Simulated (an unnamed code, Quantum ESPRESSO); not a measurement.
# ZnS (F-43m): Raman and infrared activity, part 2 of 3

Aim: Raman and infrared lines of ZnS (F-43m).

Quantum ESPRESSO 8.0 development, patched; DFT LDA, scalar-relativistic, plane waves, PseudoDojo norm-conserving pseudopotentials.

So far. Step 2 (A first look): A gap of 1.9 eV opens on this mesh, so the crystal is taken as an insulator; the start stands at -4.6 GPa. Step 4 (Self-consistent run for the response): The cell stands at 0 GPa, close enough for phonons. The relaxed cell has a = 5.295 Å (conventional setting).

The database entry behind the starting cell differs from later determinations by our own check (about 0.1 % short), so it need not match the best structure at ambient conditions.

## 5. Linear response at Γ

At q = 0 one unit cell holds all displacements; symmetry groups them into irreducible representations that are solved one by one. The response to a field gives ε∞ and the Born charges, which polar modes need. Third-order response adds the Raman tensors.

ph.in reads:

```
phonons
&inputph
   prefix = 'x'
   outdir = './tmp'
   fildyn = 'g.dyn'
   tr2_ph = 1.0d-18
   epsil = .true.
   lraman = .true.
   elop = .true.
/
0.000000000000 0.000000000000 0.000000000000
```

On the command line:

```console
> OMP_NUM_THREADS=1 mpirun -n 4 ph.x -nk 4 -in ph.in > ph.out
```

Log:

```text
[banners, grids, parts of the stress and lines that vanish by symmetry left out]
[banner, memory and clock lines left out]
Program PHONON v.8.0dev

     Dynamical matrices for q-points given in input
     (   1q-points):
       N         xq(1)         xq(2)         xq(3)
       1   0.000000000   0.000000000   0.000000000

     ./tmp/x.save/

     IMPORTANT: XC functional enforced from input :
     Exchange-correlation= PW
                           (   1   4   0   0   0   0   0)
     Any further DFT definition will be discarded
     Please, verify this is what you really want

     ./tmp/x.save/Zn.upf is read, which differs from the file in pseudo_dir

     In this copy of Zn.upf noise was removed from the local potential

     G-vector sticks info

     Reading collected, re-writing distributed wavefunctions in ./tmp/

     Number and degeneracy of irreps per q-point
       N         xq(1)         xq(2)         xq(3)   N irreps
       1   0.000000000   0.000000000   0.000000000       2
        3   3

     Calculation of q =    0.0000000   0.0000000   0.0000000

     phonons

     bravais-lattice index     =            2
     lattice parameter (alat)  =      10.0060  a.u.
     unit-cell volume          =     250.4495 (a.u.)^3
     number of atoms/cell      =            2
     number of atomic types    =            2
     kinetic-energy cut-off    =      84.0000  Ry
     charge density cut-off    =     336.0000  Ry
     convergence threshold     =      1.0E-18
     beta                      =       0.7000
     number of iterations used =            4
     Exchange-correlation= PW
                           (   1   4   0   0   0   0   0)

     celldm(1)=   10.00599  celldm(2)=    0.00000  celldm(3)=    0.00000
     celldm(4)=    0.00000  celldm(5)=    0.00000  celldm(6)=    0.00000

     crystal axes: (cart. coord. in units of alat)
               a(1) = ( -0.5000  0.0000  0.5000 )
               a(2) = (  0.0000  0.5000  0.5000 )
               a(3) = ( -0.5000  0.5000  0.0000 )

     reciprocal axes: (cart. coord. in units 2 pi/alat)
               b(1) = ( -1.0000 -1.0000  1.0000 )
               b(2) = (  1.0000  1.0000  1.0000 )
               b(3) = ( -1.0000  1.0000 -1.0000 )

     Atoms inside the unit cell:

     Cartesian axes

     site n.  atom      mass           positions (alat units)
        1  Zn     65.3800   tau(    1) = (   -0.25000    0.25000    0.25000  )
        2  S      32.0600   tau(    2) = (    0.00000    0.00000    0.00000  )

     Computing dynamical matrix for
                    q = (   0.0000000   0.0000000   0.0000000 )

     25 Sym.Ops. (with q -> -q+G )

     G cutoff =  852.1179  (  26229 G-vectors)     FFT grid: ( 45, 45, 45)
     number of k points=    29
                       cart. coord. in units 2pi/alat
        k(    1) = (   0.0000000   0.0000000   0.0000000), wk =   0.0039062
        k(    2) = (  -0.1250000   0.1250000  -0.1250000), wk =   0.0312500
        k(    3) = (  -0.2500000   0.2500000  -0.2500000), wk =   0.0312500
        [... further k-points left out ...]

     PseudoPot. # 1 for Zn read from file:
     ./pseudo/Zn.upf
     Pseudo is Norm-conserving + core correction, Zval = 20.0

     PseudoPot. # 2 for S  read from file:
     ./pseudo/S.upf
     Pseudo is Norm-conserving + core correction, Zval =  6.0

     Mode symmetry, T_d (-43m)  point group:

     Electric field:
     Dielectric constant
     Born effective charges as d Force / d E
     Raman tensor
     Electro-optic tensor

     Atomic displacements:
     There are    2 irreducible representations

     Representation     1      3 modes -  To be done

     Representation     2      3 modes -  To be done

     Alpha used in Ewald sum =   2.8000

     Electric Fields Calculation

     The passes end when |ddv_scf|^2 is under  6.1E-20 (on this mesh; tr2_ph alone asks  1.0E-18)

      iter #   1   av.it.:   8.7
      thresh= 1.000E-02 alpha_mix =  0.700 |ddv_scf|^2 =  6.639E-08

      [... iterations left out ...]
      iter #   8   av.it.:  18.5
      thresh= 2.856E-10 alpha_mix =  0.700 |ddv_scf|^2 =  3.746E-20

     End of electric fields calculation

          Dielectric constant in cartesian axis

          (       6.333595576       0.000000000       0.000000000 )
          (       0.000000000       6.333595576       0.000000000 )
          (       0.000000000      -0.000000000       6.333595576 )

          Effective charges (d Force / dE) in cartesian axis without acoustic sum rule applied (asr)

           atom    1  Zn    Mean Z*:        1.90724
      Ex  (        1.90724        0.00000        0.00000 )
      Ey  (        0.00000        1.90724       -0.00000 )
      Ez  (       -0.00000       -0.00000        1.90724 )
           atom    2  S     Mean Z*:       -1.92558
      Ex  (       -1.92558        0.00000        0.00000 )
      Ey  (       -0.00000       -1.92558       -0.00000 )
      Ez  (        0.00000        0.00000       -1.92558 )

          Effective charges Sum: Mean:       -0.01834
             -0.01834        0.00000        0.00000
              0.00000       -0.01834        0.00000
              0.00000       -0.00000       -0.01834

          Effective charges (d Force / dE) in cartesian axis with asr applied:
           atom    1  Zn    Mean Z*:        1.91641
      E*x (        1.91641        0.00000        0.00000 )
      E*y (        0.00000        1.91641       -0.00000 )
      E*z (       -0.00000       -0.00000        1.91641 )
           atom    2  S     Mean Z*:       -1.91641
      E*x (       -1.91641       -0.00000        0.00000 )
      E*y (       -0.00000       -1.91641        0.00000 )
      E*z (        0.00000        0.00000       -1.91641 )

     Calling punch_plot_e
     Writing on file  drho

     Computing Pc [DH,Drho] |psi>

     Derivative coefficient:  0.001000    Threshold: 1.00E-12
     Message from routine dhdrhopsi:
     some bands at k + dk did not converge to eth_ns: the Raman tensors may be inaccurate, compare with a run at another eth_ns or dek
     Non-scf  u_k: avg # of iterations = 20.4
     Non-scf Du_k: avg # of iterations = 43.1

          Dielectric constant from finite-differences

          (       6.333501488       0.000000000       0.000000000 )
          (       0.000000000       6.333501488       0.000000000 )
          (       0.000000000       0.000000000       6.333501488 )

              Electro-optic tensor is defined as
            the derivative of the dielectric tensor
              with respect to one electric field
                 units are Rydberg a.u.

            to obtain the static chi^2 multiply by 1/2

            to convert to pm/Volt multiply per 2.7502

          Electro-optic tensor in cartesian axis:

          (      -0.000000000       0.000000000      -0.000000000 )
          (      -0.000000000      -0.000000000      16.497662528 )
          (      -0.000000000      16.497662528      -0.000000000 )

          (      -0.000000000      -0.000000000      16.497662528 )
          (      -0.000000000      -0.000000000       0.000000000 )
          (      16.497662528      -0.000000000      -0.000000000 )

          (      -0.000000000      16.497662528       0.000000000 )
          (      16.497662528      -0.000000000       0.000000000 )
          (      -0.000000000       0.000000000      -0.000000000 )

          Electro-optic tensor: contribution #   1

          (      -0.000000000      -0.000000000      -0.000000000 )
          (      -0.000000000      -0.000000000      16.314728837 )
          (       0.000000000      16.314728837      -0.000000000 )

          (      -0.000000000      -0.000000000      16.314728837 )
          (      -0.000000000      -0.000000000      -0.000000000 )
          (      16.314728837      -0.000000000       0.000000000 )

          (       0.000000000      16.314728837      -0.000000000 )
          (      16.314728837      -0.000000000       0.000000000 )
          (       0.000000000       0.000000000      -0.000000000 )

          Electro-optic tensor: contribution #   2

          (       0.000000000       0.000000000       0.000000000 )
          (       0.000000000      -0.000000000       0.182933691 )
          (       0.000000000       0.182933691       0.000000000 )

          (       0.000000000      -0.000000000       0.182933691 )
          (      -0.000000000      -0.000000000       0.000000000 )
          (       0.182933691       0.000000000      -0.000000000 )

          (       0.000000000       0.182933691       0.000000000 )
          (       0.182933691       0.000000000      -0.000000000 )
          (       0.000000000      -0.000000000      -0.000000000 )

     Computing Second order response

      iter #   1   av.it.:  13.4
      thresh= 1.000E-02 alpha_mix =  0.700 |ddv_scf|^2 =  1.858E-07

      [... iterations left out ...]
      iter #  13   av.it.:  19.4
      thresh= 2.156E-11 alpha_mix =  0.700 |ddv_scf|^2 =  3.358E-21

          Raman tensor (au^-1) in cartesian axis

           atom      1
          (      -0.000000000      -0.000000000       0.000000000 )
          (      -0.000000000      -0.000000000       0.135788541 )
          (       0.000000000       0.135788541       0.000000000 )

          (      -0.000000000       0.000000000       0.135788541 )
          (       0.000000000       0.000000000       0.000000000 )
          (       0.135788541       0.000000000       0.000000000 )

          (      -0.000000000       0.135788541      -0.000000000 )
          (       0.135788541      -0.000000000      -0.000000000 )
          (      -0.000000000      -0.000000000      -0.000000000 )

           atom      2
          (      -0.000000000      -0.000000000      -0.000000000 )
          (       0.000000000      -0.000000000      -0.131155346 )
          (       0.000000000      -0.131155346      -0.000000000 )

          (      -0.000000000      -0.000000000      -0.131155346 )
          (       0.000000000       0.000000000      -0.000000000 )
          (      -0.131155346      -0.000000000       0.000000000 )

          (      -0.000000000      -0.131155346      -0.000000000 )
          (      -0.131155346      -0.000000000      -0.000000000 )
          (       0.000000000       0.000000000      -0.000000000 )

     Raman tensor (A^2)

     atom #    1    pol.  1
     -0.466003136861E-14     -0.993967909647E-15      0.374351550387E-15
     -0.176848835872E-14     -0.140704548249E-14      0.757836935820E+00
      0.374351550387E-15      0.757836935820E+00      0.219447460571E-15
     atom #    1    pol.  2
     -0.145868017909E-14      0.293026903234E-14      0.757836935820E+00
      0.184594040363E-14      0.210411388666E-14      0.200084449345E-14
[...]
atom #    1    pol.  3
[...]
atom #    2    pol.  1
[...]
atom #    2    pol.  2
[...]
atom #    2    pol.  3
[...]
0.287217999866E-15      0.332398359395E-15     -0.225901797647E-16

     Representation #   1 modes #   1   2   3

     Self-consistent Calculation

     The passes end when |ddv_scf|^2 is under  6.1E-20 (on this mesh; tr2_ph alone asks  1.0E-18)

      iter #   1   av.it.:   8.8
      thresh= 1.000E-02 alpha_mix =  0.700 |ddv_scf|^2 =  1.126E-07

      [... iterations left out ...]
      iter #   8   av.it.:  18.8
      thresh= 2.047E-10 alpha_mix =  0.700 |ddv_scf|^2 =  2.428E-20

     End of self-consistent calculation

     Convergence has been achieved

     Representation #   2 modes #   4   5   6

     Self-consistent Calculation

     The passes end when |ddv_scf|^2 is under  6.1E-20 (on this mesh; tr2_ph alone asks  1.0E-18)

      iter #   1   av.it.:  13.2
      thresh= 1.000E-02 alpha_mix =  0.700 |ddv_scf|^2 =  1.018E-05

      [... iterations left out ...]
      iter #   9   av.it.:  18.4
      thresh= 1.364E-10 alpha_mix =  0.700 |ddv_scf|^2 =  1.262E-20

     End of self-consistent calculation

     Convergence has been achieved

     Number of q in the star =    1
     List of q in the star:
          1   0.000000000   0.000000000   0.000000000

          Dielectric constant in cartesian axis

          (       6.333595576       0.000000000       0.000000000 )
          (       0.000000000       6.333595576       0.000000000 )
          (       0.000000000      -0.000000000       6.333595576 )

          Effective charges (d Force / dE) in cartesian axis without acoustic sum rule applied (asr)

           atom    1  Zn    Mean Z*:        1.90724
      Ex  (        1.90724        0.00000        0.00000 )
      Ey  (        0.00000        1.90724       -0.00000 )
      Ez  (       -0.00000       -0.00000        1.90724 )
           atom    2  S     Mean Z*:       -1.92558
      Ex  (       -1.92558        0.00000        0.00000 )
      Ey  (       -0.00000       -1.92558       -0.00000 )
      Ez  (        0.00000        0.00000       -1.92558 )

          Effective charges Sum: Mean:       -0.01834
             -0.01834        0.00000        0.00000
              0.00000       -0.01834        0.00000
              0.00000       -0.00000       -0.01834

          Effective charges (d Force / dE) in cartesian axis with asr applied:
           atom    1  Zn    Mean Z*:        1.91641
      E*x (        1.91641        0.00000        0.00000 )
      E*y (        0.00000        1.91641       -0.00000 )
      E*z (       -0.00000       -0.00000        1.91641 )
           atom    2  S     Mean Z*:       -1.91641
      E*x (       -1.91641       -0.00000        0.00000 )
      E*y (       -0.00000       -1.91641        0.00000 )
      E*z (        0.00000        0.00000       -1.91641 )

     Diagonalizing the dynamical matrix

     q = (    0.000000000   0.000000000   0.000000000 )

 **************************************************************************
     freq (    1) =      -0.075032 [THz] =      -2.502785 [cm-1]
     freq (    2) =      -0.075032 [THz] =      -2.502785 [cm-1]
     freq (    3) =      -0.075032 [THz] =      -2.502785 [cm-1]
     freq (    4) =       8.751612 [THz] =     291.922342 [cm-1]
     freq (    5) =       8.751612 [THz] =     291.922342 [cm-1]
     freq (    6) =       8.751612 [THz] =     291.922342 [cm-1]
 **************************************************************************

     Mode symmetry, T_d (-43m)  point group:

     freq (   1-   3) =         -2.5  [cm-1]   --> T_2  G_15 P_4   I+R
     freq (   4-   6) =        291.9  [cm-1]   --> T_2  G_15 P_4   I+R
```

This step gave:

```
miss of the charge sum rule                                       : 0.01834 e
largest acoustic frequency at the zone centre before the sum rule : -2.5 cm⁻¹
highest optical zone-centre mode (no LO-TO term)                  : 291.9 cm⁻¹
lowest optical zone-centre mode                                   : 291.9 cm⁻¹
mean high-frequency dielectric constant                           : 6.334
largest Born charge in size (third of the trace)                  : 1.926 e
```

Born charge (rows field, columns displacement), before the sum rule (e), principal values of the symmetric part by kind of site:

| atom | atoms with these values | low | middle | high | mean |
| --- | --- | --- | --- | --- | --- |
| Zn1 | 1 | 1.91 | 1.91 | 1.91 | 1.91 |
| S2 | 1 | -1.93 | -1.93 | -1.93 | -1.93 |

In full for S2:

```
-1.93  0.00  0.00
 0.00 -1.93  0.00
 0.00  0.00 -1.93
```

High-frequency dielectric tensor:

```
6.33 0.00 0.00
0.00 6.33 0.00
0.00 0.00 6.33
```

The acoustic modes at Γ come out as far as 2.5 cm⁻¹ from zero, where they should vanish, a small numerical error; the Born charges miss their sum rule by 0.018 e, which is good.

## 6. Zone-centre analysis

A rigid shift of the crystal must cost nothing, but grids and finite bases break this; the acoustic sum rule is imposed before the matrix is diagonalised again. With Born charges the intensities follow, and the static dielectric tensor.

dynmat.in reads:

```
&input
   fildyn = 'g.dyn'
   asr = 'simple'
   fileig = 'dynmat.eig'
   lperm = .true.
/
```

On the command line:

```console
> dynmat.x -in dynmat.in > dynmat.out
```

Log:

```text
[banner, memory and clock lines left out]
Program DYNMAT v.8.0dev

     Reading Dynamical Matrix from file g.dyn
     ...Force constants read
     ...epsilon and Z* read
     ...Raman cross sections read
     A direction for q was not specified:TO-LO splitting will be absent

     Polarizability (A^3 units)
     multiply by 0.359989 for Clausius-Mossotti correction (not under assume_isolated = 'mt')
        15.751933    0.000000    0.000000
         0.000000   15.751933   -0.000000
         0.000000    0.000000   15.751933

     IR activities are in (D/A)^2/amu units
     Raman activities are in A^4/amu units
     multiply Raman by 0.016794 for Clausius-Mossotti correction (not under assume_isolated = 'mt')

# mode   [cm-1]    [THz]      IR          Raman   depol.fact
    1      0.00    0.0000    0.0000         0.0001    0.7500
    2      0.00    0.0000    0.0000         0.0001    0.7500
    3      0.00    0.0000    0.0000         0.0001    0.7500
    4    291.93    8.7518    3.9389         0.5353    0.7500
    5    291.93    8.7518    3.9389         0.5353    0.7500
    6    291.93    8.7518    3.9389         0.5353    0.7500

Electronic dielectric permittivity tensor (relative, adimensional)
         6.333596    0.000000    0.000000
         0.000000    6.333596   -0.000000
         0.000000    0.000000    6.333596

 ... with zone-center polar mode contributions
         8.989743    0.000000    0.000000
         0.000000    8.989743    0.000000
         0.000000    0.000000    8.989743
```

Read from the output:

| Property | Result |
| --- | --- |
| mean static dielectric constant | 8.990 |

Unit eigenvectors of the mass-weighted matrix after the sum rule; no LO-TO term. Modes at Γ, with each element's share of the kinetic energy:

| mode | frequency (cm⁻¹) | symmetry | Zn % | S % |
| --- | --- | --- | --- | --- |
| 1 | 0.0 | acoustic | 67 | 33 |
| 2 | 0.0 | acoustic | 67 | 33 |
| 3 | 0.0 | acoustic | 67 | 33 |
| 4 | 291.9 | T2 | 33 | 67 |
| 5 | 291.9 | T2 | 33 | 67 |
| 6 | 291.9 | T2 | 33 | 67 |

Displacements in mode 5 (291.9 cm⁻¹), the largest set to 1:
```
Zn1  0.00  0.00 -0.49
S2   0.00  0.00  1.00
```

Degenerate modes summed, no LO-TO term. Infrared lines, with heights relative to the strongest:

| position (cm⁻¹) | lines merged | label | IR intensity, relative |
| --- | --- | --- | --- |
| 292 | 3 | T2 | 100 |

Degenerate modes summed. Raman lines, with heights relative to the strongest:

| position (cm⁻¹) | lines merged | label | Raman activity, relative |
| --- | --- | --- | --- |
| 292 | 3 | T2 | 100 |

Static dielectric tensor (ions relaxed, fixed cell):

```
8.99 0.00 0.00
0.00 8.99 0.00
0.00 0.00 8.99
```

The rule moves no optical mode by more than 0.1 cm⁻¹.

## 7. Sum rules set otherwise: a sum rule for molecules or wires on a crystal

This rule also removes rotations, which suits molecules and not a crystal; it is tried to see the harm.

dynmat.in reads:

```
&input
   fildyn = 'g.dyn'
   asr = 'zero-dim'
   fileig = 'dynmat.eig'
   lperm = .true.
/
```

On the command line:

```console
> dynmat.x -in dynmat.in > dynmat.out
```

Log:

```text
[banner, memory and clock lines left out]
Program DYNMAT v.8.0dev

     Reading Dynamical Matrix from file g.dyn
     ...Force constants read
     ...epsilon and Z* read
     ...Raman cross sections read
     Warning: this looks like a crystal, not a molecule in a box: use asr = 'crystal'
     Acoustic Sum Rule: || Z*(ASR) - Z*(orig)|| =    2.245685E-02
     Acoustic Sum Rule: ||dyn(ASR) - dyn(orig)||=    3.924210E-01
     Message from routine dynmat:
     WARNING: the charges keep any dipole. Ignore the strengths of the modes set to zero; with q typed a rigid rotation may get a frequency
     A direction for q was not specified:TO-LO splitting will be absent

     Polarizability (A^3 units)
     multiply by 0.359989 for Clausius-Mossotti correction (not under assume_isolated = 'mt')
        15.751933    0.000000    0.000000
         0.000000   15.751933   -0.000000
         0.000000    0.000000   15.751933

     IR activities are in (D/A)^2/amu units
     Raman activities are in A^4/amu units
     multiply Raman by 0.016794 for Clausius-Mossotti correction (not under assume_isolated = 'mt')

# mode   [cm-1]    [THz]      IR          Raman   depol.fact
    1     -0.00   -0.0000    3.6886         0.4998    0.7500
    2     -0.00   -0.0000    2.0580         0.2831    0.7500
    3      0.00    0.0000    0.0270         0.0044    0.7500
    4      0.00    0.0000    0.3857         0.0549    0.7500
    5      0.00    0.0000    1.7184         0.2288    0.7500
    6    291.92    8.7514    3.9389         0.5353    0.7500

Electronic dielectric permittivity tensor (relative, adimensional)
         6.333596    0.000000    0.000000
         0.000000    6.333596   -0.000000
         0.000000    0.000000    6.333596

 ... with zone-center polar mode contributions
         7.219052   -0.885456   -0.885456
        -0.885456    7.219052    0.885456
        -0.885456    0.885456    7.219052
```

The run ended normally, but on settings that are not sound.

The fault: a sum rule for molecules or wires on a crystal; 2 optical modes are projected out to zero frequency, as if they were rotations, and the static dielectric tensor is spoilt.

For a crystal the rule has to be 'simple' or 'crystal'.

Zone-centre frequencies as printed; negative means imaginary. Modes:

| mode | frequency (cm⁻¹) |
| --- | --- |
| 1 | 0 |
| 2 | 0 |
| 3 | 0 |
| 4 | 0 |
| 5 | 0 |
| 6 | 291.9 |

[end of part 2 of 3]

[Host names and launcher messages were left out of these logs when they were recorded.]

[Logs are printed without paths, hosts, clocks, repeated set-up lines and the standing remarks that a program may print on its own settings, such as how far it seeks lower states.]

[Hosts, paths, dates, database ids (printed as entryN), source tags and the programs' standing remarks are cut or masked in the printed files.]
